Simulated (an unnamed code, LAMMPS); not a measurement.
# Which site? a vacancy of Ti in glassy 74TiO2-26ZrO2 (mol %) (105 atoms), part 2 of 3

At which site of glassy 74TiO2-26ZrO2 (mol %) (105 atoms) does a vacancy of Ti cost least, and what about the site decides it?

unnamed code; Kohn-Sham DFT, revPBE, PAW (set soft_2), plane waves.

The cell: 26 Ti, 9 Zr and 70 O. The quench rate of 50 K/ps is orders of magnitude faster than experiment. The starting topology of bonds comes from the classical model. Only the Γ point is sampled, in a cell whose shortest periodic width is 11 Å.

So far. Step 2 (Single point at the start): The r.m.s. force at the start is 0.66 eV/Å. Step 3 (Relaxation): The relaxation converged after 21 steps, 4.89 eV below its start, with a largest force component of 0.045 eV/Å.

### Step 4. Single point at the relaxed geometry

One more single point at the end of the walk gives the fuller output and checks the residual forces.

input.yaml

```yaml
crystal:
  lattice:
    - [11.07581, 0.0, 0.0]
    - [0.0, 11.07581, 0.0]
    - [0.0, 0.0, 11.07581]
  atoms:
    - { symbol: Ti, position: [0.16724, 0.19512, 0.66889] }
    - { symbol: Ti, position: [0.59567, 0.57113, 0.71047] }
    - { symbol: Ti, position: [0.70729, 0.8309, 0.79198] }
    - { symbol: Ti, position: [0.36808, 0.15887, 0.457] }
    - { symbol: Ti, position: [0.4411, 0.98895, 0.68355] }
    - { symbol: Ti, position: [0.33173, 0.93756, 0.20689] }
    [... 93 atom lines left out ...]
    - { symbol: O, position: [0.48714, 0.69447, 0.74405] }
    - { symbol: O, position: [0.00674, 0.26744, 0.38499] }
    - { symbol: O, position: [0.32625, 0.88102, 0.63647] }
    - { symbol: O, position: [0.00025, 0.22608, 0.69043] }
    - { symbol: O, position: [0.56151, 0.24489, 0.08883] }
    - { symbol: O, position: [0.36933, 0.84613, 0.07871] }
kpoints:
  mp_grid: { grid: [1, 1, 1] }
hamiltonian:
  xc: revpbe
scf:
  occupations: { method: fixed }
output:
  forces: true
  stress: true
  populations: true
  dos:
    method: { smearing: { sigma: 0.15 } }
    de: 0.1
    projected: { site_lists: { O: [O], Ti: [Ti], Zr: [Zr] } }
  eigenvalues: true
  write_density: true
  write_potential: true
  volumetric_format: npy
```

The run is started by

```sh
dft run input.yaml --threads 4 --pin off --max-ram 8192MiB --backend cpu --events-out ev --progress --plain --runs-dir out
```

Numbers of over 12 decimals in the logs are rounded to 6 here.

The program printed:

```text
[...]
Crystal: 105 atoms, lattice volume = 1358.709 Å³
Basis set: ecut = 420 eV, 26745 PW (Γ), exchange–correlation on 150×150×150 points (8 copies of the dense FFT grid, shifted against one another)
Bands: 525, of which v1, the nominal top of the filled ones, is band 420 counted from 1 (419 counted from 0)
Symmetry: 1 space group operations
[...]
k-points: 1
[...]
SCF iter   1: F=—  HF=-142722.551398 eV  |F-HF|=—  |Δ(HF+E_count)|=         —  Δρ=5.28e-3  dr2=3.42e-1  ethr=1.77e-3  ⟨swp⟩=3.0  Hψ=1699  notcnv=0  defer=90
[...]
SCF iter  13: F=-142722.534548 eV  HF=-142722.534548 eV  |F-HF|=1.05e-8  |Δ(HF+E_count)|=   1.81e-7  Δρ=2.08e-6  dr2=7.08e-8  ethr=1.19e-11  ⟨swp⟩=16.0  Hψ=3816  notcnv=0
SCF 1 converged in 13 iterations: F = -142722.534548 eV  dr2 = 7.08e-8
[...]
SCF converged after 13 iterations
Free energy (F): -142722.534548 eV
[...]
Internal energy: -142722.534548 eV  (E = F + TS)
E sigma→0 (E₀):  -142722.534548 eV
Fermi energy:    6.984747 eV
[...]
--- Forces (eV/Å), atoms counted from 1 ---
  atom   1  Ti    -0.00628987    -0.00120212     0.03230229
  atom   2  Ti     0.01988580    -0.00906284     0.01401794
  atom   3  Ti     0.01630992     0.00227035    -0.00467628
  atom   4  Ti    -0.00020620     0.00259852     0.00138199
  atom   5  Ti    -0.00544065    -0.00315409    -0.02240659
  atom   6  Ti     0.00101586     0.00135106     0.00113757
  atom   7  Ti    -0.01650639     0.00186547    -0.00256674
  atom   8  Ti     0.00140764    -0.00601628    -0.02465199
  atom   9  Ti    -0.01347638     0.01891162     0.00083520
  atom  10  Ti     0.00793326    -0.00225340    -0.00722981
  atom  11  Ti     0.00677700     0.01615400    -0.01683590
  atom  12  Ti     0.01505836     0.00241040    -0.01596942
  atom  13  Ti    -0.01374372     0.01543261    -0.01293931
  atom  14  Ti     0.00225839     0.02356113     0.00783903
[...]
atom 104  O      0.00145419    -0.00528195     0.00499738
  atom 105  O      0.00015333     0.00338769     0.00982511
  max |Σ_I F_I| component: 1.88e-4 eV/Å
--- Stress (GPa, compression-positive) ---
        1.287210       0.072595      -0.408191
        0.072595       0.196298      -0.558753
       -0.408191      -0.558753       0.028003
  P = ⅓ Tr σ = 0.5038 GPa (5.038 kbar)
--- Band table (eV) ---
[...]
--- Löwdin populations: 105 sites ---
  site symbol       q [e]
     0     Ti     10.6553
     1     Ti     10.6698
     2     Ti     10.6530
[...]
104      O      6.5462
  spilling = 0.003692 (of n_electrons = 840.000000)
```

It took 1.7 min on 4 threads of Arm Neoverse N1, shared host; peak memory 2.1 GiB; 5.4 min of CPU time.

The run gave:

| Item | Value |
| --- | --- |
| free energy | -142722.5345 eV |
| free energy per atom | -1359.2622 eV/atom |
| SCF cycles | 13 |
| pressure | 0.5038 GPa |
| r.m.s. force component | 0.01207 eV/Å |
| longest force | 0.05932 eV/Å |
| Fermi energy | 6.985 eV |
| gap (highest filled to lowest empty level) | 2.483 eV |
| spilling of the projection | 0.003692 |

Löwdin charges by element and coordination (they lack the spilled electrons, 0.030 e an atom on average):

| element | coordination | atoms | mean charge (e) | spread | least | most |
| --- | --- | --- | --- | --- | --- | --- |
| O | all | 70 | -0.647 | 0.048 | -0.737 | -0.506 |
| O | 2 | 24 | -0.599 | 0.0341 | -0.654 | -0.506 |
| O | 3 | 43 | -0.669 | 0.0324 | -0.721 | -0.59 |
| O | 4 | 3 | -0.709 | 0.0204 | -0.737 | -0.689 |
| Ti | all | 26 | 1.35 | 0.024 | 1.29 | 1.39 |
| Ti | 4 | 7 | 1.34 | 0.0209 | 1.29 | 1.36 |
| Ti | 5 | 12 | 1.35 | 0.0228 | 1.30 | 1.39 |
| Ti | 6 | 6 | 1.35 | 0.0249 | 1.30 | 1.39 |
| Ti | 7 | 1 | 1.38 | 0 | 1.38 | 1.38 |
| Zr | all | 9 | 1.48 | 0.031 | 1.44 | 1.56 |
| Zr | 6 | 5 | 1.50 | 0.0317 | 1.47 | 1.56 |
| Zr | 7 | 4 | 1.46 | 0.0182 | 1.44 | 1.49 |

Density of states as counts of states in windows of 1 eV (from the Fermi level), total and the larger projections:

| from (eV) | to (eV) | total | O p | Ti d | Zr d |
| --- | --- | --- | --- | --- | --- |
| -10 | -6 | 0.0 | 0.0 | 0.0 | 0.0 |
| -6 | -5 | 0.1 | 0.1 | 0.0 | 0.0 |
| -5 | -4 | 55.1 | 38.6 | 9.6 | 3.9 |
| -4 | -3 | 110.7 | 80.1 | 20.3 | 5.9 |
| -3 | -2 | 94.8 | 75.5 | 12.3 | 3.4 |
| -2 | -1 | 103.0 | 89.5 | 8.5 | 2.2 |
| -1 | 0 | 54.8 | 50.5 | 2.6 | 0.7 |
| 0 | 1 | 1.4 | 1.3 | 0.1 | 0.0 |
| 1 | 2 | 0.0 | 0.0 | 0.0 | 0.0 |
| 2 | 3 | 34.0 | 3.1 | 28.4 | 1.7 |
| 3 | 4 | 85.4 | 11.5 | 63.4 | 6.7 |

With fixed occupations the program's Fermi level is the highest filled level; weight inside the gap is the broadening of levels at its edges.

Between -26 and -10 eV lie 152 more states.

The stored curve holds about 572 of the 840 electrons; the rest, give or take the few that broadening carries across the Fermi level, lie in deeper levels below its range.

The levels nearest the highest filled one (over half full), pooled over k-points and spins:

| level less the highest filled one (eV) | occupation |
| --- | --- |
| -0.452 | 2 |
| -0.411 | 2 |
| -0.355 | 2 |
| -0.301 | 2 |
| -0.262 | 2 |
| 0 | 2 |
| 2.48 | 0 |
| 2.51 | 0 |
| 2.53 | 0 |
| 2.58 | 0 |
| 2.59 | 0 |
| 2.62 | 0 |

Electrostatic potential energy in the bc plane at fractional x = 0.116, with atoms of Ti and Zr and O within 0.2 Å of it. With pseudopotentials it is smooth inside the atoms' cores, unlike the true potential.

Ten even steps from '0' (-39 eV) to '9' (13 eV), each cell a mean:
```
8899999998877899998500004851038
9999999998766789998500004762148
9999999998876789998742247888789
9999999999887899999887788998888
8889999999999999999999987688888
4237888899999999999999962158888
3126754678999999999999962259998
8678532368988899999988777799999
9998633478963379999986557899999
9999877789830159999986446899999
9999999999974589999987667899999
9999989999999999999998645899999
9998889999999999999998201799999
9876678999999999999999524899999
8620026899999999999999888899999
8400004899999999999998754578999
8510015899999999999997421247999
8764467999988899999997311137646
8988889999888889999998632366102
8999999999988899999974467788424
8889999999865799999940049999888
6678999999610289999962269999987
5578999999721499999886678999986
7788999999877899998741137886577
```
Columns run along b (11.1 Å; values clipped at the 3rd and 97th percentile), rows up along c (11.1 Å). Atoms in or near the plane, at fractional coordinates: Ti at (0.78, 0.27), Zr at (0.70, 0.95), Zr at (0.12, 0.34), O at (0.70, 0.13), O at (0.75, 0.47), O at (0.94, 0.21), O at (0.90, 0.96), O at (0.39, 0.08), O at (0.40, 0.60).

Valence density in the bc plane at fractional x = 0.116, with atoms of Ti and Zr and O within 0.2 Å of it. It is the smooth field of the valence electrons, not physical close to the nuclei.

Values in e/Å³, 13 rows by 16 columns, each cell a mean:
```
0.1 0.1 0.1 0.1 0.1 0.2 0.3 0.1 0.1 0.2 2.5 3.8 1.7 1.2 5.2 1.7
0.1 0.1 0.1 0.0 0.1 0.4 0.8 0.3 0.1 0.1 0.7 1.5 0.5 0.3 0.8 0.3
1.1 0.7 0.1 0.1 0.1 0.2 0.5 0.2 0.0 0.0 0.0 0.2 1.3 1.3 0.2 0.3
3.4 2.3 0.7 1.1 0.2 0.1 0.2 0.1 0.0 0.0 0.0 0.3 2.7 2.4 0.2 0.4
0.3 0.3 1.1 2.2 0.3 0.6 2.5 1.0 0.1 0.1 0.1 0.6 0.6 0.2 0.1 0.1
0.0 0.1 0.3 0.3 0.1 0.7 3.6 1.3 0.1 0.0 0.1 0.7 0.6 0.1 0.0 0.0
0.0 0.1 0.5 0.4 0.1 0.1 0.2 0.1 0.0 0.0 0.2 2.2 3.5 0.4 0.0 0.0
0.2 1.1 1.3 0.3 0.1 0.0 0.1 0.2 0.2 0.0 0.1 1.2 1.9 0.3 0.0 0.0
0.5 3.3 3.5 0.8 0.1 0.1 0.1 0.4 0.3 0.1 0.0 0.4 2.5 1.0 0.1 0.1
0.4 1.0 1.2 0.2 0.1 0.1 0.1 0.1 0.1 0.0 0.1 1.3 7.6 3.3 1.5 2.2
0.5 0.2 0.4 0.2 0.1 0.2 0.4 0.1 0.0 0.1 1.0 2.3 1.0 0.4 2.0 3.3
0.4 0.2 0.2 0.1 0.1 1.7 4.3 0.8 0.0 0.1 1.9 4.2 0.7 0.1 0.2 0.3
0.5 0.2 0.1 0.0 0.1 0.9 2.2 0.4 0.0 0.1 0.7 1.6 0.5 0.3 1.0 0.6
```
Columns run along b (11.1 Å), rows up along c (11.1 Å). Atoms in or near the plane, at fractional coordinates: Ti at (0.78, 0.27), Zr at (0.70, 0.95), Zr at (0.12, 0.34), O at (0.70, 0.13), O at (0.75, 0.47), O at (0.94, 0.21), O at (0.90, 0.96), O at (0.39, 0.08), O at (0.40, 0.60).

The highest filled and lowest empty levels differ by 2.48 eV (at Γ alone); a semilocal functional tends to put such gaps too low. In a disordered cell it changes from sample to sample, and tail or defect levels can set it. Mean Löwdin charges: O -0.65, Ti +1.35, Zr +1.48 e (they miss 0.37 % of the electrons, so they add up to more than the cell's charge). The largest share in the top eV of filled states is O p (93 % of the projected weight), and in the lowest eV of empty states Ti d (81 % of the projected weight).

(Continued in part 3 of 3.)

[Logs are printed without paths, hosts, clocks, repeated set-up lines and the standing remarks that a program may print on its own settings, such as how far it seeks lower states.]

[Hosts, paths, dates, database ids (printed as entryN), source tags and the programs' standing remarks are cut or masked in the printed files.]
